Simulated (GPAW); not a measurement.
# Work function of 2H-NbSSe monolayer at several levels

How far do functional and basis move the work function of 2H-NbSSe monolayer?

Method: GPAW, PAW setups; layer in a repeated cell with vacuum, relaxation of atoms and in-plane cell, in the first sound run; inputs show where later runs differ, in GPAW 26.7.0.

This is a report of a sequence of runs, with most program output left out.

### 1. Set-up

The cell holds 3 atoms: 1 Se, 1 Nb and 1 S. Cell: a = 3.405 Å, b = 3.405 Å, c = 17.463 Å, α = 90.0°, β = 90.0°, γ = 120.0°. Vacuum lies along c.

### 2. Relaxing the atoms

The atoms are relaxed first, since the surface dipole, and with it the work function, follows the positions of the outer layers.

The input, run.py:

```python
import json
import numpy as np
from ase import Atoms
from ase.filters import FrechetCellFilter
from ase.optimize import BFGS
from gpaw import GPAW, PW

slab = Atoms(
    ['Se', 'Nb', 'S'],
    positions=[
        [-0.00000, 1.96588, 7.00000],
        [0.00000, 0.00000, 8.84492],
        [-0.00000, 1.96588, 10.46277]],
    cell=[[3.405, 0.0, 0.0], [-1.7025, 2.94882, 0.0], [0.0, 0.0, 17.4628]],
    pbc=[True, True, True])

slab.calc = GPAW(mode=PW(600), xc='PBE', kpts={'size': (9, 9, 1), 'gamma': True},
                 occupations={'name': 'fermi-dirac', 'width': 0.05}, nbands='160%',
                 convergence={'density': 1e-05}, maxiter=200,
                 symmetry={'tolerance': 1e-3}, txt='slab.txt')
result = {}
# The in-plane cell is free; stress needs a cell that repeats along all three vectors
path = []
opt = BFGS(FrechetCellFilter(slab, mask=[1, 1, 0, 0, 0, 1]), maxstep=0.2)
opt.attach(lambda: path.append((slab.get_potential_energy(), slab.positions.tolist(), slab.get_forces().tolist())))
result['relaxed'] = bool(opt.run(fmax=0.02, steps=45))
result['path'] = path
result['cell'] = slab.cell.tolist()
print('in-plane lattice', slab.cell.cellpar().round(4)[[0, 1, 5]])
energy = slab.get_potential_energy()
fermi = slab.calc.get_fermi_level()
v = slab.calc.get_electrostatic_potential().mean((0, 1)) - fermi
n = slab.calc.get_pseudo_density().mean((0, 1))
L = slab.cell[2, 2]
z = np.arange(len(v)) * L / len(v)
low, high = slab.positions[:, 2].min(), slab.positions[:, 2].max()
below, above = np.interp([low - 4.8, high + 4.8], z, v)
slopes = [np.interp(x, z, np.gradient(v, z)) for x in (low - 4.8, high + 4.8)]
eps = np.array([[slab.calc.get_eigenvalues(k, s) for k in range(len(slab.calc.get_ibz_k_points()))]
                for s in range(slab.calc.get_number_of_spins())]) - fermi
top, bottom = eps[eps < 0].max(), eps[eps > 0].min()
dipole = slab.get_dipole_moment()[2]
print(f'energy {energy:.4f} eV, Fermi level {fermi:.4f} eV, dipole {dipole:.5f} e A')
print(f'potential 4.8 A off the faces, from the Fermi level: lower {below:.4f} eV, upper {above:.4f} eV')
print(f'slope of the potential there: lower {slopes[0]:.5f}, upper {slopes[1]:.5f} eV/A')
print(f'nearest levels on the mesh: {top:.4f} and {bottom:.4f} eV')
print('magnetic moment', round(slab.get_magnetic_moment(), 3))
result.update(energy=energy, fermi=fermi, dipole=dipole, below=below, above=above, slopes=slopes, edges=[top, bottom],
              z=z.tolist(), v=v.tolist(), n=n.tolist(), positions=slab.positions.tolist(),
              forces=slab.get_forces(apply_constraint=False).tolist(), moments=slab.get_magnetic_moments().tolist())
json.dump(result, open('result.json', 'w'))
```

The run is started by

```bash
OMP_NUM_THREADS=1 OPENBLAS_NUM_THREADS=1 python run.py
```

Elapsed: 82 s, on 1 thread of Intel Xeon 6975P-C (Granite Rapids), shared host; peak memory 0.29 GiB.

This step gave:

```yaml
dipole_along_the_normal: -0.01812 e·Å
levels_nearest_the_fermi_level_on_the_mesh: -0.08779, 0.05925 eV from the Fermi level
```

Table of electrostatic potential energy of an electron (without an applied field's), less the Fermi level, planar mean by z:

```
z (Å)  electrostatic potential energy of an electron (without an applied field's), less the Fermi level, planar mean (eV)
    0                                                                                                                5.74
    1                                                                                                                5.73
    2                                                                                                                5.71
    3                                                                                                                5.69
    4                                                                                                                5.67
    5                                                                                                                5.56
    6                                                                                                                3.84
    7                                                                                                               -16.9
    8                                                                                                               -4.24
    9                                                                                                               -17.9
   10                                                                                                               -9.57
   11                                                                                                               0.349
   12                                                                                                                5.61
   13                                                                                                                5.82
   14                                                                                                                5.81
   15                                                                                                                5.79
   16                                                                                                                5.77
   17                                                                                                                5.75
```

Table of pseudo valence density, planar mean by z:

z (Å), pseudo valence density, planar mean (e/Å³) and a bar:
```
      3.5       0.00 
      4.0       0.00 
      4.5       0.00 
      5.0       0.00 
      5.5       0.02 #
      6.0       0.09 ###
      6.5       0.29 ########
      7.0       0.24 #######
      7.5       0.42 ############
      8.0       0.38 ###########
      8.5       0.78 ######################
      9.0       1.07 ##############################
      9.5       0.51 ##############
     10.0       0.45 #############
     10.5       0.36 ##########
     11.0       0.25 #######
     11.5       0.07 ##
     12.0       0.01 
     12.5       0.00 
     13.0       0.00 
     13.5       0.00
```

The relaxation lowered the energy of the cell by 0.188 eV (energies extrapolated to zero smearing; the optimiser's log prints free energies). The largest force left on a free atom is 0.014 eV/Å.

### 3. Plane waves, PBE

With the geometry fixed, the planar mean of the potential gives the vacuum level on each side.

This step: GPAW, PAW setups; slab in vacuum (GPAW 26.7.0).

The cell differs from the one that the last finished run ended in (c 17.463 → 17.228 Å).

Edit run.py of step 2 so:

```diff
@@ -3,4 +3,2 @@
 from ase import Atoms
-from ase.filters import FrechetCellFilter
-from ase.optimize import BFGS
 from gpaw import GPAW, PW
@@ -10,21 +8,14 @@
     positions=[
-        [-0.00000, 1.96588, 7.00000],
-        [0.00000, 0.00000, 8.84492],
-        [-0.00000, 1.96588, 10.46277]],
-    cell=[[3.405, 0.0, 0.0], [-1.7025, 2.94882, 0.0], [0.0, 0.0, 17.4628]],
-    pbc=[True, True, True])
+        [0.00000, 1.96903, 7.00000],
+        [-0.00000, -0.00000, 8.72835],
+        [0.00000, 1.96903, 10.22757]],
+    cell=[[3.41046, -0.0, 0.0], [-1.70523, 2.95355, 0.0], [0.0, 0.0, 17.2276]],
+    pbc=[True, True, False])
 
-slab.calc = GPAW(mode=PW(600), xc='PBE', kpts={'size': (9, 9, 1), 'gamma': True},
+slab.calc = GPAW(mode=PW(400), xc='PBE', kpts={'size': (9, 9, 1), 'gamma': True},
                  occupations={'name': 'fermi-dirac', 'width': 0.05}, nbands='160%',
                  convergence={'density': 1e-05}, maxiter=200,
+                 poissonsolver={'dipolelayer': 'xy'},
                  symmetry={'tolerance': 1e-3}, txt='slab.txt')
 result = {}
-# The in-plane cell is free; stress needs a cell that repeats along all three vectors
-path = []
-opt = BFGS(FrechetCellFilter(slab, mask=[1, 1, 0, 0, 0, 1]), maxstep=0.2)
-opt.attach(lambda: path.append((slab.get_potential_energy(), slab.positions.tolist(), slab.get_forces().tolist())))
-result['relaxed'] = bool(opt.run(fmax=0.02, steps=45))
-result['path'] = path
-result['cell'] = slab.cell.tolist()
-print('in-plane lattice', slab.cell.cellpar().round(4)[[0, 1, 5]])
 energy = slab.get_potential_energy()
```

Wall time 7.6 s (1 thread); peak memory 0.18 GiB.

Numbers from this step:

```yaml
dipole_along_the_normal: -0.01259 e·Å
levels_nearest_the_fermi_level_on_the_mesh: -0.08801, 0.05924 eV from the Fermi level
upper_work_function: 5.860 eV
lower_work_function: 5.633 eV
```

The electrostatic potential energy of an electron (without an applied field's), less the Fermi level, planar mean by z:

```csv
z (Å),"electrostatic potential energy of an electron (without an applied field's), less the Fermi level, planar mean (eV)"
0.0,5.75
0.5,5.63
1.0,5.63
1.5,5.63
2.0,5.63
2.5,5.63
3.0,5.63
3.5,5.63
4.0,5.63
4.5,5.61
5.0,5.51
5.5,5.07
6.0,3.07
6.5,-5.03
7.0,-18.4
7.5,-7.09
8.0,-5.36
8.5,-16.5
9.0,-15.6
9.5,-6.09
10.0,-12.4
10.5,-9.55
11.0,1.98
11.5,5.07
12.0,5.70
12.5,5.83
13.0,5.85
13.5,5.86
14.0,5.86
14.5,5.86
15.0,5.86
15.5,5.86
16.0,5.86
16.5,5.86
17.0,5.82
```

Table of pseudo valence density, planar mean by z:

```csv
z (Å),"pseudo valence density, planar mean (e/Å³)"
0.00,0
0.43,0
0.86,0
1.29,0
1.94,2.0e-6
2.37,4.1e-6
2.80,1.1e-5
3.23,3.4e-5
3.66,1.2e-4
4.09,4.1e-4
4.52,0.00146
4.95,0.00538
5.60,0.0384
6.03,0.131
6.46,0.327
6.89,0.229
7.32,0.408
7.75,0.385
8.18,0.514
8.83,1.15
9.26,0.573
9.69,0.457
10.12,0.390
10.55,0.369
10.98,0.198
11.41,0.0589
12.06,0.00740
12.49,0.00184
12.92,4.7e-4
13.35,1.2e-4
13.78,3.1e-5
14.21,8.4e-6
14.64,2.4e-6
15.07,0
15.72,0
16.15,0
16.58,0
17.01,0
```

The potential is flat to 1.3e-4 eV/Å where it is read, so the vacuum is wide enough.

### 4. Self-consistent run: xc = "RPBE"

The same geometry under RPBE, to see how far the functional moves the levels against the vacuum.

Edit run.py of step 3 so:

```diff
@@ -14,3 +14,3 @@
 
-slab.calc = GPAW(mode=PW(400), xc='PBE', kpts={'size': (9, 9, 1), 'gamma': True},
+slab.calc = GPAW(mode=PW(400), xc='RPBE', kpts={'size': (9, 9, 1), 'gamma': True},
                  occupations={'name': 'fermi-dirac', 'width': 0.05}, nbands='160%',
```

The job ended after 7.7 s (1 thread; peak memory 0.18 GiB).

This step gave:

```yaml
dipole_along_the_normal: -0.01356 e·Å
levels_nearest_the_fermi_level_on_the_mesh: -0.08691, 0.05813 eV from the Fermi level
upper_work_function: 5.771 eV
lower_work_function: 5.527 eV
```

Table of electrostatic potential energy of an electron (without an applied field's), less the Fermi level, planar mean by z:

z (Å), electrostatic potential energy of an electron (without an applied field's), less the Fermi level, planar mean (eV) and a bar from the least value:
```
      0.0        5.6 ##############################
      0.5        5.5 ##############################
      1.0        5.5 ##############################
      1.5        5.5 ##############################
      2.0        5.5 ##############################
      2.5        5.5 ##############################
      3.0        5.5 ##############################
      3.5        5.5 ##############################
      4.0        5.5 ##############################
      4.5        5.5 ##############################
      5.0        5.4 ##############################
      5.5        5.0 #############################
      6.0        3.0 ###########################
      6.5       -5.1 #################
      7.0      -18.5 
      7.5       -7.2 ##############
      8.0       -5.5 ################
      8.5      -16.6 ##
      9.0      -15.7 ####
      9.5       -6.2 ###############
     10.0      -12.5 #######
     10.5       -9.6 ###########
     11.0        1.9 #########################
     11.5        5.0 #############################
     12.0        5.6 ##############################
     12.5        5.7 ##############################
     13.0        5.8 ##############################
     13.5        5.8 ##############################
     14.0        5.8 ##############################
     14.5        5.8 ##############################
     15.0        5.8 ##############################
     15.5        5.8 ##############################
     16.0        5.8 ##############################
     16.5        5.8 ##############################
     17.0        5.7 ##############################
```

Pseudo valence density, planar mean against z:

| z (Å) | pseudo valence density, planar mean (e/Å³) |
| --- | --- |
| 0.00 | 0 |
| 0.43 | 0 |
| 0.86 | 0 |
| 1.29 | 0 |
| 1.94 | 2.1e-6 |
| 2.37 | 4.4e-6 |
| 2.80 | 1.2e-5 |
| 3.23 | 3.7e-5 |
| 3.66 | 1.2e-4 |
| 4.09 | 4.3e-4 |
| 4.52 | 0.00151 |
| 4.95 | 0.00536 |
| 5.60 | 0.0382 |
| 6.03 | 0.132 |
| 6.46 | 0.327 |
| 6.89 | 0.229 |
| 7.32 | 0.408 |
| 7.75 | 0.385 |
| 8.18 | 0.514 |
| 8.83 | 1.15 |
| 9.26 | 0.573 |
| 9.69 | 0.458 |
| 10.12 | 0.390 |
| 10.55 | 0.369 |
| 10.98 | 0.198 |
| 11.41 | 0.0587 |
| 12.06 | 0.00734 |
| 12.49 | 0.00188 |
| 12.92 | 4.9e-4 |
| 13.35 | 1.3e-4 |
| 13.78 | 3.4e-5 |
| 14.21 | 9.1e-6 |
| 14.64 | 2.6e-6 |
| 15.07 | 0 |
| 15.72 | 0 |
| 16.15 | 0 |
| 16.58 | 0 |
| 17.01 | 0 |

Force by atom:

```csv
atom,x (eV/Å),y (eV/Å),z (eV/Å),size
Se1,0.000,0.000,-0.193,0.193
Nb2,0.000,0.000,-0.007,0.007
S3,0.000,0.000,0.200,0.200
```

The upper face's work function is 5.771 eV, against 5.860 eV in the first plane-wave PBE run at this geometry.

### 5. Self-consistent run: xc = "LDA"

The same geometry under LDA, to see how far the functional moves the levels against the vacuum.

Edit run.py of step 4 so:

```diff
@@ -14,3 +14,3 @@
 
-slab.calc = GPAW(mode=PW(400), xc='RPBE', kpts={'size': (9, 9, 1), 'gamma': True},
+slab.calc = GPAW(mode=PW(400), xc='LDA', kpts={'size': (9, 9, 1), 'gamma': True},
                  occupations={'name': 'fermi-dirac', 'width': 0.05}, nbands='160%',
```

It took 7.9 s on 1 thread; peak memory 0.17 GiB.

This step gave:

| Item | Value |
| --- | --- |
| dipole along the normal | -0.009783 e·Å |
| levels nearest the Fermi level on the mesh | -0.09106, 0.06413 eV from the Fermi level |
| upper work function | 6.091 eV |
| lower work function | 5.914 eV |

Table of electrostatic potential energy of an electron (without an applied field's), less the Fermi level, planar mean by z:

| z (Å) | electrostatic potential energy of an electron (without an applied field's), less the Fermi level, planar mean (eV) |
| --- | --- |
| 0 | 6.00 |
| 1 | 5.91 |
| 2 | 5.91 |
| 3 | 5.91 |
| 4 | 5.91 |
| 5 | 5.79 |
| 6 | 3.35 |
| 7 | -18.1 |
| 8 | -5.06 |
| 9 | -15.3 |
| 10 | -12.2 |
| 11 | 2.18 |
| 12 | 5.93 |
| 13 | 6.08 |
| 14 | 6.09 |
| 15 | 6.09 |
| 16 | 6.09 |
| 17 | 6.06 |

The upper face's work function is 6.091 eV, against 5.860 eV in the first plane-wave PBE run at this geometry.

### 6. OptPBE vdW: xc = "optPBE-vdW"

The same geometry under optPBE-vdW, to see how far the functional moves the levels against the vacuum (the van der Waals functionals take revPBE setups).

Edit run.py of step 5 so:

```diff
@@ -14,3 +14,3 @@
 
-slab.calc = GPAW(mode=PW(400), xc='LDA', kpts={'size': (9, 9, 1), 'gamma': True},
+slab.calc = GPAW(mode=PW(400), xc='optPBE-vdW', kpts={'size': (9, 9, 1), 'gamma': True},
                  occupations={'name': 'fermi-dirac', 'width': 0.05}, nbands='160%',
```

Wall time 13 s (1 thread); peak memory 0.29 GiB.

Numbers from this step:

```yaml
dipole_along_the_normal: -0.01286 e·Å
levels_nearest_the_fermi_level_on_the_mesh: -0.09628, 0.05981 eV from the Fermi level
upper_work_function: 6.067 eV
lower_work_function: 5.836 eV
```

The upper face's work function is 6.067 eV, against 5.860 eV in the first plane-wave PBE run at this geometry.

### 7. Self-consistent run: xc = "vdW-DF2"

The same geometry under vdW-DF2, to see how far the functional moves the levels against the vacuum (the van der Waals functionals take revPBE setups).

Edit run.py of step 6 so:

```diff
@@ -14,3 +14,3 @@
 
-slab.calc = GPAW(mode=PW(400), xc='optPBE-vdW', kpts={'size': (9, 9, 1), 'gamma': True},
+slab.calc = GPAW(mode=PW(400), xc='vdW-DF2', kpts={'size': (9, 9, 1), 'gamma': True},
                  occupations={'name': 'fermi-dirac', 'width': 0.05}, nbands='160%',
```

The job ended after 14 s (1 thread; peak memory 0.29 GiB).

Numbers from this step:

```
dipole along the normal                    : -0.01386 e·Å
levels nearest the Fermi level on the mesh : -0.1062, 0.06262 eV from the Fermi level
upper work function                        : 6.180 eV
lower work function                        : 5.930 eV
```

The upper face's work function is 6.180 eV, against 5.860 eV in the first plane-wave PBE run at this geometry.

(Continued in part 2 of 2.)

[Logs are printed without paths, hosts, clocks, repeated set-up lines and the standing remarks that a program may print on its own settings, such as how far it seeks lower states.]

[Hosts, paths, dates, database ids (printed as entryN), source tags and the programs' standing remarks are cut or masked in the printed files.]
